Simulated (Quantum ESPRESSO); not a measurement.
## EuO: orders under biaxial strain

Wanted: the trend of the moments of EuO with biaxial strain.

Main program and level: Quantum ESPRESSO 7.5; PBE with U = 6 eV on Eu f (atomic projectors); plane waves with SSSP 1.3 efficiency PBE potentials, no spin-orbit coupling.

**1. The starting structure**

Symmetry: Fm-3m, No. 225, cubic system. The conventional cell has a = 5.144 Å, b = 5.144 Å, c = 5.144 Å, α = 90.00°, β = 90.00°, γ = 90.00°. Nearest to Eu lie 6 O at 2.57 Å. Nearest to O lie 6 Eu at 2.57 Å. Farther neighbours and most contacts between anions are not listed.

The lattice constants were typed from memory of published values and not checked against a source.

**2. Biaxial 0.97, ferro +**

Lengths in the Cartesian xy plane scale by the factor; z is kept. Atoms keep their fractional places. Seeded atoms are those given a starting moment.

pw.in reads:

```
&CONTROL
  calculation = 'scf'
  prefix = 'pwscf'
  outdir = './tmp'
  pseudo_dir = './pseudo'
  disk_io = 'nowf'
  tprnfor = .true.
  tstress = .true.
/
&SYSTEM
  ibrav = 0
  celldm(1) = 8
  nat = 2
  ntyp = 2
  ecutwfc = 55
  ecutrho = 440
  nbnd = 22
  occupations = 'smearing'
  smearing = 'fd'
  degauss = 0.00367493
  nspin = 2
  starting_magnetization(1) = 0.4118
  starting_magnetization(2) = 0
/
&ELECTRONS
  conv_thr = 4d-09
  electron_maxstep = 150
  mixing_beta = 0.3
/
ATOMIC_SPECIES
Eu    151.9640 Eu.paw.z_17.atompaw.wentzcovitch.v1.2.upf
O      15.9990 O.pbe-n-kjpaw_psl.0.1.UPF
CELL_PARAMETERS alat
   0.0000000000000    0.5893205405952    0.6075469490672
   0.5893205405952    0.0000000000000    0.6075469490672
   0.5893205405952    0.5893205405952    0.0000000000000
ATOMIC_POSITIONS crystal
Eu      0.0000000000    0.0000000000    0.0000000000
O       0.5000000000    0.5000000000    0.5000000000
K_POINTS automatic
8 8 8 0 0 0
HUBBARD {atomic}
U Eu-4f 6.0000
```

Run with:

```bash
$ OMP_NUM_THREADS=1 mpirun -n 4 pw.x -nk 4 -in pw.in > pw.out
```

Log:

```text
Program PWSCF v.7.5 starts

     file Eu.paw.z_17.atompaw.wentzcovitch.v1.2.upf: wavefunction(s)  6S 0P 5D 0D 4F 0F renormalized
     file O.pbe-n-kjpaw_psl.0.1.UPF: wavefunction(s)  2P renormalized
     Message from routine setup:
     using ibrav=0 with symmetry is DISCOURAGED, use correct ibrav instead

     K-points division:     npool     =       4
     Subspace diagonalization in iterative solution of the eigenvalue problem:

     bravais-lattice index     =            0
     lattice parameter (alat)  =       8.0000  a.u.
     unit-cell volume          =     216.0643 (a.u.)^3
     number of atoms/cell      =            2
     number of atomic types    =            2
     number of electrons       =        23.00
     number of Kohn-Sham states=           22
     kinetic-energy cutoff     =      55.0000  Ry
     charge density cutoff     =     440.0000  Ry
     scf convergence threshold =      4.0E-09
     mixing beta               =       0.3000
     number of iterations used =            8  plain     mixing
     Exchange-correlation= SLA  PW   PBX  PBC
                           (   1   4   3   4   0   0   0)
     Hubbard projectors: atomic
     Hubbard parameters of DFT+U (Dudarev formulation) in eV:
     U(Eu-4f) =  6.0000

     Internal variables: lda_plus_u =T, lda_plus_u_kind = 0

     Internal variables: orbital_resolved =F, hub_pot_fix =F, apply_U = F

     celldm(1)=   8.000000  celldm(2)=   0.000000  celldm(3)=   0.000000
     celldm(4)=   0.000000  celldm(5)=   0.000000  celldm(6)=   0.000000

     crystal axes: (cart. coord. in units of alat)
               a(1) = (   0.000000   0.589321   0.607547 )
               a(2) = (   0.589321   0.000000   0.607547 )
               a(3) = (   0.589321   0.589321   0.000000 )

     reciprocal axes: (cart. coord. in units 2 pi/alat)
               b(1) = ( -0.848435  0.848435  0.822982 )
               b(2) = (  0.848435 -0.848435  0.822982 )
               b(3) = (  0.848435  0.848435 -0.822982 )

     PseudoPot. # 1 for Eu read from file:
     Eu.paw.z_17.atompaw.wentzcovitch.v1.2.upf
     Pseudo is Projector augmented-wave + core cor, Zval = 17.0

     PseudoPot. # 2 for O  read from file:
     O.pbe-n-kjpaw_psl.0.1.UPF
     Pseudo is Projector augmented-wave + core cor, Zval =  6.0

     atomic species   valence    mass     pseudopotential
     Eu               17.00   151.96400     Eu( 1.00)
     O                 6.00    15.99900     O ( 1.00)

     Starting magnetic structure
     atomic species   magnetization
     Eu              0.412
     O               0.000

     16 Sym. Ops., with inversion, found

   Cartesian axes

     site n.     atom                  positions (alat units)
         1        Eu     tau(   1) = (   0.0000000   0.0000000   0.0000000  )
         2        O      tau(   2) = (   0.5893205   0.5893205   0.6075469  )

     number of k points=    59  Fermi-Dirac smearing, width (Ry)=  0.0037
                       cart. coord. in units 2pi/alat
        k(    1) = (   0.0000000   0.0000000   0.0000000), wk =   0.0019531
        k(    2) = (   0.1060543   0.1060543  -0.1028727), wk =   0.0156250
        k(    3) = (   0.2121087   0.2121087  -0.2057454), wk =   0.0156250
        k(    4) = (   0.3181630   0.3181630  -0.3086181), wk =   0.0156250
        k(    5) = (  -0.4242174  -0.4242174   0.4114908), wk =   0.0078125
        [... 54 further k-points ...]

     Dense  grid:    33673 G-vectors     FFT dimensions: (  45,  45,  45)

     Smooth grid:    11839 G-vectors     FFT dimensions: (  32,  32,  32)

     Generating pointlists ...
     new r_m :   0.2431 (alat units)  1.9448 (a.u.) for type    1
     new r_m :   0.2431 (alat units)  1.9448 (a.u.) for type    2

     Initial potential from superposition of free atoms

     starting charge      22.9953, renormalised to      23.0000

     STARTING HUBBARD OCCUPATIONS:

     =================== HUBBARD OCCUPATIONS ===================
     ------------------------ ATOM    1 ------------------------
     Tr[ns(  1)] (up, down, total) =   6.00000  0.00000  6.00000
     Atomic magnetic moment for atom   1 =   6.00000
     [... lines left out ...]
     Number of occupied Hubbard levels =    6.0000

     Atomic wfc used for Hubbard projectors are NOT orthogonalized

     Starting wfcs are   36 randomized atomic wfcs
     Checking if some PAW data can be deallocated...

     Self-consistent Calculation

     iteration #  1     ecut=    55.00 Ry     beta= 0.30
     Davidson diagonalization with overlap
     ethr =  1.00E-02,  avg # of iterations =  6.0

     =================== HUBBARD OCCUPATIONS ===================
     ------------------------ ATOM    1 ------------------------
     Tr[ns(  1)] (up, down, total) =   6.99009  0.02424  7.01433
     Atomic magnetic moment for atom   1 =   6.96585
     [... lines left out ...]
     Number of occupied Hubbard levels =    7.0143

     total energy              =    -684.22866451 Ry
     estimated scf accuracy    <       0.77047594 Ry

     total magnetization       =     7.00 Bohr mag/cell
     absolute magnetization    =     7.22 Bohr mag/cell

     iteration #  2     ecut=    55.00 Ry     beta= 0.30
     Davidson diagonalization with overlap
     ethr =  3.35E-03,  avg # of iterations =  1.9

     total energy              =    -684.36878636 Ry
     estimated scf accuracy    <       0.12063088 Ry

     total magnetization       =     7.00 Bohr mag/cell
     absolute magnetization    =     7.30 Bohr mag/cell

     [... further iterations left out ...]

     iteration # 11     ecut=    55.00 Ry     beta= 0.30
     Davidson diagonalization with overlap
     ethr =  1.68E-09,  avg # of iterations =  1.8

     total energy              =    -684.42122584 Ry
     estimated scf accuracy    <       0.00000002 Ry

     total magnetization       =     7.00 Bohr mag/cell
     absolute magnetization    =     7.22 Bohr mag/cell

     iteration # 12     ecut=    55.00 Ry     beta= 0.30
     Davidson diagonalization with overlap
     ethr =  1.07E-10,  avg # of iterations =  2.3

     Magnetic moment per site  (integrated on atomic sphere of radius R)
     atom   1 (R=0.243)  charge= 13.6707  magn=  6.6809
     atom   2 (R=0.243)  charge=  6.4177  magn= -0.0943

     End of self-consistent calculation

     =================== HUBBARD OCCUPATIONS ===================
     ------------------------ ATOM    1 ------------------------
     Tr[ns(  1)] (up, down, total) =   6.88102  0.02601  6.90703
     Atomic magnetic moment for atom   1 =   6.85502
     [... lines left out ...]
     Number of occupied Hubbard levels =    6.9070

     Number of k-points >= 100: set verbosity='high' to print the bands.

     the Fermi energy is    14.2892 ev

!    total energy              =    -684.42122585 Ry
     total all-electron energy =      -793.268118 Ry
     estimated scf accuracy    <          2.4E-09 Ry
     smearing contrib. (-TS)   =      -0.00011084 Ry
     internal energy E=F+TS    =    -684.42111502 Ry

     The total energy is F=E-TS. E is the sum of the following terms:
     one-electron contribution =     -61.48189612 Ry
     hartree contribution      =      52.10853742 Ry
     xc contribution           =     -29.03753334 Ry
     ewald contribution        =    -179.73216303 Ry
     Hubbard energy            =       0.03145234 Ry
     one-center paw contrib.   =    -466.30951230 Ry

     total magnetization       =     7.00 Bohr mag/cell
     absolute magnetization    =     7.22 Bohr mag/cell

     convergence has been achieved in  12 iterations

     Forces acting on atoms (cartesian axes, Ry/au):

     atom    1 type  1   force =     0.00000000    0.00000000    0.00000000
     atom    2 type  2   force =     0.00000000    0.00000000    0.00000000

     Total force =     0.000000     Total SCF correction =     0.000000

     Computing stress (Cartesian axis) and pressure

          total   stress  (Ry/bohr**3)                   (kbar)     P=       79.99
   0.00067626   0.00000000  -0.00000000           99.48        0.00       -0.00
   0.00000000   0.00067626   0.00000000            0.00       99.48        0.00
  -0.00000000   0.00000000   0.00027876           -0.00        0.00       41.01

=------------------------------------------------------------------------------=
   JOB DONE.
=------------------------------------------------------------------------------=
```

Run time: 36 s. Hardware: 4 MPI ranks of Arm Neoverse V1, shared host; peak memory 0.46 GiB; 2.4 min of CPU time.

Spin moment in the atom's sphere by atom:

| atom | spin moment in the atom's sphere (μB) |
| --- | --- |
| Eu1 | 6.68 |
| O2 | -0.09 |

Read from the output:

```yaml
smearing_term_ts: 0.001508 eV
pressure: 7.999 GPa
magnetization: 7 μB
absolute_magnetization: 7.216 μB
final_state: ferromagnetic
```

**3. Biaxial 0.97, antiferro q=(0,0,1/2) +-**

The wavevector q is in fractions of the reciprocal vectors of the crystal's primitive cell, as the cells of these inputs are built from it; moments change sign between cells as cos(2π q·R).

pw.in reads:

```
&CONTROL
  calculation = 'scf'
  prefix = 'pwscf'
  outdir = './tmp'
  pseudo_dir = './pseudo'
  disk_io = 'nowf'
  tprnfor = .true.
  tstress = .true.
/
&SYSTEM
  ibrav = 0
  celldm(1) = 8
  nat = 4
  ntyp = 3
  ecutwfc = 55
  ecutrho = 440
  nbnd = 32
  occupations = 'smearing'
  smearing = 'fd'
  degauss = 0.00367493
  nspin = 2
  starting_magnetization(1) = 0.4118
  starting_magnetization(2) = -0.4118
  starting_magnetization(3) = 0
/
&ELECTRONS
  conv_thr = 8d-09
  electron_maxstep = 150
  mixing_beta = 0.3
/
ATOMIC_SPECIES
Eu1   151.9640 Eu.paw.z_17.atompaw.wentzcovitch.v1.2.upf
Eu2   151.9640 Eu.paw.z_17.atompaw.wentzcovitch.v1.2.upf
O      15.9990 O.pbe-n-kjpaw_psl.0.1.UPF
CELL_PARAMETERS alat
   0.0000000000000    0.5893205405952    0.6075469490672
   0.5893205405952    0.0000000000000    0.6075469490672
   1.1786410811903    1.1786410811903    0.0000000000000
ATOMIC_POSITIONS crystal
Eu1     0.0000000000    0.0000000000    0.0000000000
Eu2     0.0000000000    0.0000000000    0.5000000000
O       0.5000000000    0.5000000000    0.2500000000
O       0.5000000000    0.5000000000    0.7500000000
K_POINTS automatic
8 8 4 0 0 0
HUBBARD {atomic}
U Eu1-4f 6.0000
U Eu2-4f 6.0000
```

Log:

```text
     [... lines left out ...]
Program PWSCF v.7.5 starts
     [... lines left out ...]
     number of atoms/cell      =            4
     [... lines left out ...]
     number of electrons       =        46.00
     number of Kohn-Sham states=           32
     kinetic-energy cutoff     =      55.0000  Ry
     charge density cutoff     =     440.0000  Ry
     scf convergence threshold =      8.0E-09
     [... lines left out ...]
      4 Sym. Ops., with inversion, found
     [... lines left out ...]
     number of k points=    78  Fermi-Dirac smearing, width (Ry)=  0.0037
     [... lines left out ...]
     iteration # 13     ecut=    55.00 Ry     beta= 0.30
     [... lines left out ...]
     Magnetic moment per site  (integrated on atomic sphere of radius R)
     atom   1 (R=0.243)  charge= 13.6770  magn=  6.6677
     atom   2 (R=0.243)  charge= 13.6770  magn= -6.6677
     atom   3 (R=0.243)  charge=  6.4206  magn=  0.0000
     atom   4 (R=0.243)  charge=  6.4206  magn=  0.0000
     [... lines left out ...]
     Tr[ns(  1)] (up, down, total) =   6.89666  0.02655  6.92321
     [... lines left out ...]
     Tr[ns(  2)] (up, down, total) =   0.02655  6.89666  6.92322
     [... lines left out ...]
     the Fermi energy is    14.1857 ev
!    total energy              =   -1368.83658338 Ry
     [... lines left out ...]
     estimated scf accuracy    <          1.1E-09 Ry
     smearing contrib. (-TS)   =      -0.00011599 Ry
     [... lines left out ...]
     total magnetization       =    -0.00 Bohr mag/cell
     absolute magnetization    =    13.99 Bohr mag/cell
     convergence has been achieved in  13 iterations
     [... lines left out ...]
     Total force =     0.000001     Total SCF correction =     0.000035
     [... lines left out ...]
          total   stress  (Ry/bohr**3)                   (kbar)     P=       90.28
     [... lines left out ...]
```

Run time: 2.6 min. Hardware: 4 MPI ranks; peak memory 1.3 GiB; 10 min of CPU time.

Spin moment in the atom's sphere by atom:

| atom | spin moment in the atom's sphere (μB) |
| --- | --- |
| Eu1 | 6.67 |
| Eu2 | -6.67 |
| O3 | 0.00 |
| O4 | 0.00 |

Read from the output:

```yaml
smearing_term_ts: 0.001578 eV
pressure: 9.028 GPa
magnetization: 0 μB
absolute_magnetization: 13.99 μB
final_state: antiferromagnetic
```

(Part 1 of 2 ends here.)

[Logs and program files are shortened in this print: banners, set-up blocks, solver, clock and traceback lines can be left out without a mark of their own.]

[Logs are printed without paths, hosts, clocks, repeated set-up lines and the standing remarks that a program may print on its own settings, such as how far it seeks lower states.]

[Hosts, paths, dates, database ids (printed as entryN), source tags and the programs' standing remarks are cut or masked in the printed files.]

[Where a cell is said to come from a database of computed structures, the database is the Materials Project.]
